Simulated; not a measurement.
# S on V(110): change of the work function, part 3 of 5

How does S on the longbridge site change the work function of V(110) as the layer fills?

Plane-wave DFT, PBEsol, built-in PAW (the session's first sound run).

So far, work function, upper face (eV): step 2 (the clean slab) 4.75; step 3 (37 atoms, coverage 0.111 ML, cell 3x3) 4.85.

**4. Adsorbate added, k-mesh 6×6×1, coverage 0.25 ML**

System of this step: V16S (S/V(110)). The cell holds 17 atoms: 16 V and 1 S. Cell: a = 5.231 Å, b = 5.231 Å, c = 26.332 Å, α = 90.0°, β = 90.0°, γ = 70.5°. Vacuum lies along c.

Another coverage, to see how the dipoles act on each other as their distance changes.

Input file input.yaml:

```yaml
crystal:
  lattice:
    - [4.2709249584, -3.02, 0.0]
    - [4.2709249584, 3.02, 0.0]
    - [0.0, 0.0, 26.3319305531]
  atoms:
    - { symbol: V, position: [0.0, 0.0, 0.3417903591] }
    - { symbol: V, position: [0.25, 0.25, 0.4228881911] }
    - { symbol: V, position: [0.0, 0.0, 0.5001611754] }
    - { symbol: V, position: [0.25, 0.25, 0.572795131] }
    - { symbol: V, position: [0.0, 0.5, 0.3417903591] }
    - { symbol: V, position: [0.25, 0.75, 0.4228881911] }
    - { symbol: V, position: [0.0, 0.5, 0.5001611754] }
    - { symbol: V, position: [0.25, 0.75, 0.572795131] }
    - { symbol: V, position: [0.5, 0.0, 0.3417903591] }
    - { symbol: V, position: [0.75, 0.25, 0.4228881911] }
    - { symbol: V, position: [0.5, 0.0, 0.5001611754] }
    - { symbol: V, position: [0.75, 0.25, 0.572795131] }
    - { symbol: V, position: [0.5, 0.5, 0.3417903591] }
    - { symbol: V, position: [0.75, 0.75, 0.4228881911] }
    - { symbol: V, position: [0.5, 0.5, 0.5001611754] }
    - { symbol: V, position: [0.75, 0.75, 0.572795131] }
    - { symbol: S, position: [0.0, 0.0, 0.6582096409] }
kpoints:
  mp_grid: { grid: [6, 6, 1] }
hamiltonian:
  xc: pbesol
scf:
  occupations: { method: fermi_dirac, width: 0.1 }
  convergence: { dr2_threshold: 1.0e-08 }
efield:
  axis: 3
  dipole_correction: true
  ramp_position: 0.97
  ramp_width: 0.06
relax:
  f_tol: 0.02
  max_steps: 60
  constraints: [{ sites: [0, 1, 4, 5, 8, 9, 12, 13] }]
output:
  bader: true
  dos: { projected: true, e_range: [-8, 4] }
  write_potential: true
  write_density: true
  volumetric_format: npy
  elf: true
```

Command:

```bash
$ dft run input.yaml --threads 4 --pin off --max-ram 12288MiB --backend cpu --events-out ev --progress --plain --runs-dir out
```

Numbers of over 12 decimals in the logs are rounded to 6 here.

The log of the run:

```text
[...]
Crystal: 17 atoms, lattice volume = 679.269 Å³
Basis set: ecut = 420 eV, 13233 PW (Γ), exchange–correlation on 72×72×360 points (8 copies of the dense FFT grid, shifted against one another)
Bands: 129, of which v1, the nominal top of the filled ones, is band 107 counted from 1 (106 counted from 0)
Symmetry: 4 space group operations
[...]
k-points: 13 of 36
[...]
SCF iter   1: F=—  HF=-47043.134814 eV  |F-HF|=—  |Δ(HF+E_count)|=         —  Δρ=1.80e-2  dr2=3.00e1  ethr=1.77e-3  p=-0.059 e·Å  D=-1.56e-2 V/Å  ΔV_dip=0.41 eV  dr2_dipole=1.10e1  V_vac-E_F(+/−)=5.40/4.99 eV  ⟨swp⟩=9.6  Hψ=8437  notcnv=0  defer=3
[...]
SCF iter  11: F=-47042.846713 eV  HF=-47042.846713 eV  |F-HF|=1.36e-8  |Δ(HF+E_count)|=   6.03e-8  Δρ=5.43e-7  dr2=2.34e-9  ethr=4.67e-12  p=-0.135 e·Å  D=-3.60e-2 V/Å  ΔV_dip=0.95 eV  dr2_dipole=1.03e-11  V_vac-E_F(+/−)=5.84/4.89 eV  ⟨swp⟩=10.2  Hψ=9916  notcnv=0
SCF 1 converged in 11 iterations: F = -47042.846713 eV  dr2 = 2.34e-9
[...]
relax step   1: F+E_penalty+E_count = -47042.84671290 eV  Δ(F+E_penalty+E_count) = +0.000e0 eV  max|allowed force component| = 4.151e0 eV/Å  Δτ_max = 0.0000 Å  (11 SCF iters, accepted)
[...]
SCF iter   1: F=—  HF=-47043.843267 eV  |F-HF|=—  |Δ(HF+E_count)|=         —  Δρ=7.41e-3  dr2=1.57e0  ethr=6.54e-4  p=-0.135 e·Å  D=-3.60e-2 V/Å  ΔV_dip=0.95 eV  dr2_dipole=6.01e-2  V_vac-E_F(+/−)=5.83/4.88 eV  ⟨swp⟩=1.8  Hψ=5133  notcnv=0
[...]
eigensolver tolerance schedule calibrated: the retry pair's looser diagonalisation under-reported the residual by θ = 0.11 (0.16/decade); ethr = c·dr2/N_el runs at the constant in force after the calibration composes with the one it found (an armed cap, an earlier calibration), c = 4.1e-2
[...]
SCF iter   2: F=—  HF=-47043.789275 eV  |F-HF|=—  |Δ(HF+E_count)|=   5.40e-2  Δρ=3.31e-3  dr2=1.64e-1  ethr=3.01e-4  p=-0.065 e·Å  D=-1.73e-2 V/Å  ΔV_dip=0.46 eV  dr2_dipole=5.82e-3  V_vac-E_F(+/−)=5.35/4.89 eV  ⟨swp⟩=3.1  Hψ=3111  notcnv=0
[...]
SCF iter  11: F=-47043.759523 eV  HF=-47043.759523 eV  |F-HF|=5.83e-9  |Δ(HF+E_count)|=   1.65e-8  Δρ=2.24e-7  dr2=7.02e-10  ethr=1.93e-12  p=-0.089 e·Å  D=-2.38e-2 V/Å  ΔV_dip=0.63 eV  dr2_dipole=1.40e-10  V_vac-E_F(+/−)=5.51/4.89 eV  ⟨swp⟩=10.6  Hψ=10361  notcnv=0
SCF 2 converged in 11 iterations: F = -47043.759523 eV  dr2 = 7.02e-10
relax step   2: F+E_penalty+E_count = -47043.75952327 eV  Δ(F+E_penalty+E_count) = -9.128e-1 eV  max|allowed force component| = 3.329e0 eV/Å  Δτ_max = 0.1949 Å  (11 SCF iters, accepted)
[...]
SCF iter  10: F=-47044.344365 eV  HF=-47044.344365 eV  |F-HF|=3.20e-8  |Δ(HF+E_count)|=   4.13e-8  Δρ=7.53e-7  dr2=6.83e-9  ethr=1.00e-12  p=-0.047 e·Å  D=-1.26e-2 V/Å  ΔV_dip=0.33 eV  dr2_dipole=1.09e-10  V_vac-E_F(+/−)=5.21/4.88 eV  ⟨swp⟩=8.0  Hψ=11760  notcnv=0
SCF 3 converged in 10 iterations: F = -47044.344365 eV  dr2 = 6.83e-9
relax step   3: F+E_penalty+E_count = -47044.34436490 eV  Δ(F+E_penalty+E_count) = -5.848e-1 eV  max|allowed force component| = 1.464e0 eV/Å  Δτ_max = 0.1950 Å  (10 SCF iters, accepted)
[...]
relax step   4: F+E_penalty+E_count = -47044.54590292 eV  Δ(F+E_penalty+E_count) = -2.015e-1 eV  max|allowed force component| = 2.148e-1 eV/Å  Δτ_max = 0.1997 Å  (10 SCF iters, accepted)
[...]
relax step   5: F+E_penalty+E_count = -47044.55743778 eV  Δ(F+E_penalty+E_count) = -1.153e-2 eV  max|allowed force component| = 3.222e-2 eV/Å  Δτ_max = 0.0529 Å  (9 SCF iters, accepted)
SCF iter   1: F=—  HF=-47044.557980 eV  |F-HF|=—  |Δ(HF+E_count)|=         —  Δρ=5.32e-4  dr2=5.31e-3  ethr=3.86e-5  p=-0.021 e·Å  D=-5.71e-3 V/Å  ΔV_dip=0.15 eV  dr2_dipole=1.45e-4  V_vac-E_F(+/−)=5.04/4.89 eV  ⟨swp⟩=1.8  Hψ=2257  notcnv=0
[...]
SCF iter   7: F=-47044.557744 eV  HF=-47044.557744 eV  |F-HF|=1.76e-8  |Δ(HF+E_count)|=   7.27e-8  Δρ=7.48e-7  dr2=6.84e-9  ethr=4.67e-12  p=-0.021 e·Å  D=-5.64e-3 V/Å  ΔV_dip=0.15 eV  dr2_dipole=4.37e-11  V_vac-E_F(+/−)=5.04/4.89 eV  ⟨swp⟩=11.2  Hψ=11847  notcnv=0
SCF 6 converged in 7 iterations: F = -47044.557744 eV  dr2 = 6.84e-9
relax step   6: F+E_penalty+E_count = -47044.55774390 eV  Δ(F+E_penalty+E_count) = -3.061e-4 eV  max|allowed force component| = 4.897e-3 eV/Å  Δτ_max = 0.0052 Å  (7 SCF iters, accepted)
[...]
SCF converged after 7 iterations
Free energy (F): -47044.557744 eV
[...]
Internal energy: -47043.688500 eV  (E = F + TS)
E sigma→0 (E₀):  -47044.123122 eV
Entropy (-TS):   -0.869244 eV (-51.132 meV/atom)
Fermi energy:    2.277201 eV
Dipole field:    D = -0.005636 V/Å  (p = -0.021157 e·Å, saw-weighted, corrected)
Work function:   Φ+ = 5.0350 eV   Φ− = 4.8866 eV
[...]
--- Forces (eV/Å), atoms counted from 1 ---
  atom   1  V      0.00000000     0.00000000     0.79542161
  atom   2  V     -0.06281553     0.00000000    -0.71264451
  atom   3  V      0.00000000     0.00000000    -0.00042459
  atom   4  V     -0.00458907     0.00000000     0.00370020
  atom   5  V      0.00000000     0.00000000     0.74509035
  atom   6  V      0.00000000     0.01190404    -0.80268316
  atom   7  V     -0.00000000     0.00000000    -0.00489741
  atom   8  V      0.00000000     0.00303025    -0.00192800
  atom   9  V      0.00000000     0.00000000     0.74509035
  atom  10  V      0.00000000    -0.01190404    -0.80268316
  atom  11  V      0.00000000     0.00000000    -0.00489741
  atom  12  V      0.00000000    -0.00303025    -0.00192800
  atom  13  V      0.00000000     0.00000000     0.74567322
  atom  14  V      0.06281553     0.00000000    -0.71264451
  atom  15  V      0.00000000     0.00000000     0.00335821
  atom  16  V      0.00458907     0.00000000     0.00370020
  atom  17  S      0.00000000     0.00000000     0.00270832
  max |Σ_I F_I| component: 1.17e-5 eV/Å
--- Band table (eV; the first three rows and the last of 13) ---
  k-point 0: bands = [... 103 lower, 2.3457, 2.4555, 2.5520, 2.6251, 2.6497, 2.6806, 2.9046, 3.3761, ... 18 higher]
  k-point 1: bands = [... 103 lower, 2.1531, 2.2819, 2.3522, 2.5225, 2.6214, 2.7427, 2.8823, 2.9284, ... 18 higher]
  k-point 2: bands = [... 103 lower, 2.0245, 2.0449, 2.1079, 2.1290, 2.2525, 2.3184, 2.3361, 2.4277, ... 18 higher]
  k-point 12: bands = [... 103 lower, 2.1809, 2.2716, 2.2863, 2.4243, 2.4934, 2.5083, 2.5125, 2.5372, ... 18 higher]
--- Relaxed structure (6 steps of the walk, 6 accepted, 0 SCFs on fresh bases) ---
  F+E_penalty+E_count = -47044.55774390 eV   max|allowed force component| = 4.897e-3 eV/Å
  atoms:
    - { symbol: V, position: [0.0, 0.0, 0.341790] }
    - { symbol: V, position: [0.25, 0.25, 0.422888] }
    - { symbol: V, position: [0.0, 0.0, 0.499577] }
    - { symbol: V, position: [0.244020, 0.244020, 0.575161] }
    - { symbol: V, position: [2.7755575615628914e-17, 0.5, 0.341790] }
    - { symbol: V, position: [0.25, 0.75, 0.422888] }
    - { symbol: V, position: [2.7755575615628914e-17, 0.5, 0.500682] }
    - { symbol: V, position: [0.266930, 0.733070, 0.573377] }
    - { symbol: V, position: [0.5, 2.7755575615628914e-17, 0.341790] }
    - { symbol: V, position: [0.75, 0.25, 0.422888] }
    - { symbol: V, position: [0.5, 2.7755575615628914e-17, 0.500682] }
    - { symbol: V, position: [0.733070, 0.266930, 0.573377] }
    - { symbol: V, position: [0.5, 0.5, 0.341790] }
    - { symbol: V, position: [0.75, 0.75, 0.422888] }
    - { symbol: V, position: [0.5, 0.5, 0.497950] }
    - { symbol: V, position: [0.755980, 0.755980, 0.575161] }
    - { symbol: S, position: [0.0, 0.0, 0.633793] }
--- Bader charges: 17 sites ---
  site symbol  charge [e]  shift [e]
     0      V     -0.0796     0.0002
     1      V      0.0821     0.0002
     2      V      0.1106     0.0000
     3      V      0.1745     0.0000
     4      V     -0.0902     0.0000
     5      V      0.0677     0.0001
     6      V      0.1044     0.0001
     7      V      0.1765     0.0005
     8      V     -0.0903     0.0000
     9      V      0.0677     0.0001
    10      V      0.1043     0.0001
    11      V      0.1765     0.0005
    12      V     -0.0841     0.0001
    13      V      0.0821     0.0002
    14      V      0.0365     0.0002
    15      V      0.1745     0.0000
    16      S     -1.0131     0.0011
  estimated error of the sums over rays = 8.3e-4 e
```

It took 5.5 min on 4 threads of Arm Neoverse V1, shared host; peak memory 2.5 GiB.

The steps of the relaxation:

```tsv
step	energy less that of the first step (eV)	largest force component (eV/Å)
1	0.0000	4.1507
2	-0.9128	3.3288
3	-1.4977	1.4644
4	-1.6992	0.2148
5	-1.7107	0.0322
6	-1.7110	0.0049
```

Forces are held to the 4 operations that the run works with; a distortion that breaks them can't arise in this run.

The atoms that moved most (Å):

```tsv
atom	dx	dy	dz	length
S17	0.000	0.000	-0.643	0.643
V8	0.000	-0.102	0.015	0.103
V12	0.000	0.102	0.015	0.103
V16	0.051	0.000	0.062	0.081
V4	-0.051	0.000	0.062	0.081
V15	0.000	0.000	-0.058	0.058
V3	0.000	0.000	-0.015	0.015
V11	0.000	0.000	0.014	0.014
```

Final coordinates:

```cif
data_structure
_symmetry_space_group_name_H-M 'P 1'
_symmetry_Int_Tables_number 1
_cell_length_a 5.2308
_cell_length_b 5.2308
_cell_length_c 26.3319
_cell_angle_alpha 90.000
_cell_angle_beta 90.000
_cell_angle_gamma 70.529
_cell_volume 679.27
loop_
_atom_site_label
_atom_site_type_symbol
_atom_site_fract_x
_atom_site_fract_y
_atom_site_fract_z
_atom_site_occupancy
V1 V 0.00000 0.00000 0.34179 1
V2 V 0.25000 0.25000 0.42289 1
V3 V 0.00000 0.00000 0.49958 1
V4 V 0.24402 0.24402 0.57516 1
V5 V 0.00000 0.50000 0.34179 1
V6 V 0.25000 0.75000 0.42289 1
V7 V 0.00000 0.50000 0.50068 1
V8 V 0.26693 0.73307 0.57338 1
V9 V 0.50000 0.00000 0.34179 1
V10 V 0.75000 0.25000 0.42289 1
V11 V 0.50000 0.00000 0.50068 1
V12 V 0.73307 0.26693 0.57338 1
V13 V 0.50000 0.50000 0.34179 1
V14 V 0.75000 0.75000 0.42289 1
V15 V 0.50000 0.50000 0.49795 1
V16 V 0.75598 0.75598 0.57516 1
S17 S 0.00000 0.00000 0.63379 1
```

Numbers from this step:

* energy at zero smearing: -47044.1231 eV
* work function, upper face: 5.035 eV
* work function, lower face: 4.887 eV
* dipole along the normal: -0.02116 e·Å
* step between the vacuum levels: 0.1484 eV

The density of states has structure finer than the step of the table below, so its rows give means over 0.25 eV, whole bins alone (the curve runs from -8 to 1.35 eV). Peaks (eV: height): -1.170: 40.0, -1.050: 40.5, -0.990: 39.4, -0.930: 42.9, -0.690: 37.5, -0.300: 41.4, -0.150: 41.6.

Density of states against energy, zero at the Fermi level; means over each step:

```tsv
energy (eV)	density of states (states/eV a cell)
-6.50	0
-6.25	0.0652
-6.00	0.962
-5.75	1.02
-5.50	1.13
-5.25	1.25
-5.00	2.59
-4.75	3.08
-4.50	4.14
-4.25	8.70
-4.00	9.76
-3.75	6.91
-3.50	5.15
-3.25	5.83
-3.00	12.5
-2.75	15.6
-2.50	16.1
-2.25	23.4
-2.00	17.7
-1.75	17.3
-1.50	14.0
-1.25	23.5
-1.00	33.0
-0.75	31.4
-0.50	31.1
-0.25	36.8
0.00	24.8
0.25	20.3
0.50	11.5
0.75	14.9
1.00	14.9
```

Projected DOS per atom over height of the atomic layer and energy from the Fermi level. Layers: V4 V4 V4 V4 S from below.

Ten even steps from '_' (0.00 states/eV) to '@' (4.51 states/eV), each cell a mean:
```
--....::__
::....::__
--....::__
==--::==__
++----==__
======--__
..::::::__
::..::::..
::----::..
..::::..__
__....____
________..
______..@@
________==
________..
__________
__________
__________
__________
__________
__________
__________
```
Columns: height of the atomic layer (Å) from 9 to 16.7 (not evenly spaced); rows upwards: energy from the Fermi level (eV) from -7.96 to 1.34.

Valence density in the ca plane at fractional y = 0.000, with atoms of V and S within 0.2 Å of it. It is the smooth field of the valence electrons, not physical close to the nuclei.

Ten steps, logarithmic in the rise over the least value, from '0' (0 e/Å³) to '9' (15 e/Å³), each cell a mean:
```
14898522222236997322224434431000000000000000
12565322222224664222223444321000000000000000
11232222222222222222222232210000000000000000
11222222222222222222221111000000000000000000
12344222222223443222221100000000000000000000
13787422222225786322211100000000000000000000
15899622222237998422211000000000000000000000
14898522222236897422211000000000000000000000
12565322222224664222221100000000000000000000
11232222222222232222221110000000000000000000
11222222222222222222222222100000000000000000
12344222222223443222222333210000000000000000
13687422222225786322223444421000000000000000
15899622222237997422224423431000000000000000
```
Columns run along c (16.0 Å, from fractional 0.30 to 0.91 of the cell), rows up along a (5.2 Å). Atoms in or near the plane, at fractional coordinates: V at (0.34, 0.00), V at (0.50, 0.00), V at (0.34, 0.50), V at (0.50, 0.50), S at (0.63, 0.00).

Electrostatic potential energy in the ca plane at fractional y = 0.000, with atoms of V and S within 0.2 Å of it. With pseudopotentials it is smooth inside the atoms' cores, unlike the true potential.

Values in eV, 8 rows by 16 columns, each cell a mean:
```
-13 -26  -2   3  -7 -26  -7   2 -19 -20   6   7   7   7   7   7
  1  -5   3   1   2  -5   2   1   0   1   7   7   7   7   7   7
 -2 -12   2   1   1 -13   0   1   4   6   7   7   7   7   7   7
-16 -26  -3   3  -9 -25 -10   3   5   7   7   7   7   7   7   7
-13 -26  -2   3  -6 -27  -7   2   5   7   7   7   7   7   7   7
  1  -5   3   1   2  -5   2   0   4   6   7   7   7   7   7   7
 -2 -12   2   1   0 -13   0   1  -5  -5   7   7   7   7   7   7
-16 -25  -3   3  -9 -25  -9   2 -22 -23   5   7   7   7   7   7
```
Columns run along c (16.0 Å, from fractional 0.30 to 0.91 of the cell; values clipped at the 3rd and 97th percentile), rows up along a (5.2 Å). Atoms in or near the plane, at fractional coordinates: V at (0.34, 0.00), V at (0.50, 0.00), V at (0.34, 0.50), V at (0.50, 0.50), S at (0.63, 0.00).

ELF in the ca plane at fractional y = 0.000, with atoms of V and S within 0.2 Å of it. It is the smooth field of the valence electrons, not physical close to the nuclei.

Ten even steps from '0' (0.00) to '9' (0.92), each cell a mean:
```
03787424444325886234358624998631000000000000
11454234333422553233247888997521000000000000
22222344323542222443225788875310000000000000
33222454323553223553223455542100000000000000
11233234323432232243223322110000000000000000
02676324434424775234333321000000000000000000
04778525544326777235444421000000000000000000
03777424444325786234444321000000000000000000
11454234333422553234333321100000000000000000
22222344323542222443223343321000000000000000
33222454323553223553224677754210000000000000
11232234323432232343236889987420000000000000
02676324434424775133348867998631000000000000
04778524545326777224358502999741000000000000
```
Columns run along c (16.0 Å, from fractional 0.30 to 0.91 of the cell), rows up along a (5.2 Å). Atoms in or near the plane, at fractional coordinates: V at (0.34, 0.00), V at (0.50, 0.00), V at (0.34, 0.50), V at (0.50, 0.50), S at (0.63, 0.00).

The relaxation took 6 steps and lowered the energy by 1.7 eV; the largest force on the free atoms ends at 0.0049 eV/Å.

By hand: a sheet of dipoles makes a step −p/(ε₀A) in the electron's potential. With e/ε₀ = 180.95 V·Å, p = -0.02116 e·Å and A = 25.80 Å², that is −180.95 × (-0.02116) / 25.80 = +0.148 eV, and the two vacuum levels of the run differ by +0.148 eV.

The covered face has 5.03 eV, +0.28 eV against the clean one; the bare back face has moved by -0.00 eV, a measure of how thin the slab is.

**5. The covered slab, k-mesh 6×6×1, coverage 0.5 ML**

System of this step: V8S (S/V(110)). The cell holds 18 atoms: 16 V and 2 S. Cell: a = 5.231 Å, b = 5.231 Å, c = 26.332 Å, α = 90.0°, β = 90.0°, γ = 70.5°. Vacuum lies along c.

Another coverage, to see how the dipoles act on each other as their distance changes.

input.yaml, as its differences from that of step 4:

```diff
@@ -23,2 +23,3 @@
     - { symbol: S, position: [0.0, 0.0, 0.6582096409] }
+    - { symbol: S, position: [0.5, 0.5, 0.6582096409] }
 kpoints:
@@ -45,2 +46 @@
   volumetric_format: npy
-  elf: true
```

The log of the run:

```text
[...]
Crystal: 18 atoms, lattice volume = 679.269 Å³
Basis set: ecut = 420 eV, 13233 PW (Γ), exchange–correlation on 72×72×360 points (8 copies of the dense FFT grid, shifted against one another)
Bands: 132, of which v1, the nominal top of the filled ones, is band 110 counted from 1 (109 counted from 0)
Symmetry: 8 space group operations
[...]
2      V      0.0310     0.0005
     3      V      0.3773     0.0001
     4      V     -0.0884     0.0001
     5      V      0.0574     0.0003
     6      V      0.1273     0.0001
     7      V      0.3784     0.0008
[...]
14      V      0.0310     0.0005
    15      V      0.3773     0.0001
    16      S     -0.8687     0.0010
    17      S     -0.8687     0.0010
  estimated error of the sums over rays = 8.5e-4 e
[key lines of the parts left out:]
SCF converged after 8 iterations
Free energy (F): -47932.305836 eV
Fermi energy:    2.444472 eV
Dipole field:    D = -0.018342 V/Å  (p = -0.068854 e·Å, saw-weighted, corrected)
Work function:   Φ+ = 5.3903 eV   Φ− = 4.9073 eV
```

It took 5.4 min on 4 threads; peak memory 2.6 GiB; 21 min of CPU time.

Relaxation path:

```tsv
step	energy less that of the first step (eV)	largest force component (eV/Å)
1	0.0000	3.5640
2	-1.9048	3.0876
3	-2.9814	0.5779
4	-3.1758	0.1810
5	-3.1837	0.0731
6	-3.1847	0.0140
```

Forces are held to the 8 operations that the run works with; a distortion that breaks them can't arise in this run.

The atoms that moved most (Å):

```tsv
atom	dx	dy	dz	length
S18	0.000	0.000	-0.573	0.573
S17	0.000	0.000	-0.573	0.573
V4	0.000	0.000	0.167	0.167
V16	0.000	0.000	0.167	0.167
V15	0.000	0.000	-0.065	0.065
V3	0.000	0.000	-0.065	0.065
```

The relaxed structure:

```
V S
1.0
     4.27092   -3.02000    0.00000
     4.27092    3.02000    0.00000
     0.00000    0.00000   26.33193
V S
16 2
Direct
  0.00000 0.00000 0.34179
  0.25000 0.25000 0.42289
  0.00000 0.00000 0.49768
  0.25000 0.25000 0.57912
  0.00000 0.50000 0.34179
  0.25000 0.75000 0.42289
  0.00000 0.50000 0.50035
  0.25000 0.75000 0.57286
  0.50000 0.00000 0.34179
  0.75000 0.25000 0.42289
  0.50000 0.00000 0.50035
  0.75000 0.25000 0.57286
  0.50000 0.50000 0.34179
  0.75000 0.75000 0.42289
  0.50000 0.50000 0.49768
  0.75000 0.75000 0.57912
  0.00000 0.00000 0.63645
  0.50000 0.50000 0.63645
```

The density of states has structure finer than the step of the table below, so its rows give means over 0.2 eV, whole bins alone (the curve runs from -8 to 1.47 eV). Peaks (eV: height): -1.20: 40.1, -1.11: 52.3, -0.87: 43.2, -0.75: 43.6, -0.60: 50.9, -0.42: 41.4, -0.33: 44.0.

Table of density of states by energy, zero at the Fermi level; means over each step:

```tsv
energy (eV)	density of states (states/eV a cell)
-6.4	0
-6.2	0.151
-6.0	1.01
-5.8	0.992
-5.6	1.13
-5.4	1.27
-5.2	2.95
-5.0	7.06
-4.8	4.75
-4.6	6.31
-4.4	4.89
-4.2	8.07
-4.0	8.86
-3.8	6.79
-3.6	6.54
-3.4	8.30
-3.2	9.22
-3.0	16.9
-2.8	14.8
-2.6	15.6
-2.4	18.8
-2.2	20.4
-2.0	17.2
-1.8	16.8
-1.6	19.5
-1.4	14.4
-1.2	28.8
-1.0	34.0
-0.8	36.3
-0.6	33.2
-0.4	36.4
-0.2	31.3
0.0	24.2
0.2	23.8
0.4	14.5
0.6	12.1
0.8	15.4
1.0	10.2
1.2	19.5
```

The relaxation took 6 steps and lowered the energy by 3.2 eV; the largest force on the free atoms ends at 0.014 eV/Å.

The covered face has 5.39 eV, +0.64 eV against the clean one; the bare back face has moved by +0.02 eV, a measure of how thin the slab is.

(Part 3 of 5 ends here.)

[Logs are printed without paths, hosts, clocks, repeated set-up lines and the standing remarks that a program may print on its own settings, such as how far it seeks lower states.]

[Hosts, paths, dates, database ids (printed as entryN), source tags and the programs' standing remarks are cut or masked in the printed files.]

[Maps of the electrostatic potential energy from the program leave out the sawtooth potential of an applied field or a dipole correction, so their vacuum need not be flat; planar profiles and work functions include it.]

[The density of states shown here was stored with 400 of the rows of the run's finer table, so its peaks can read low, often by over a quarter, or be missed, and its means over a window can be off by a tenth or more.]
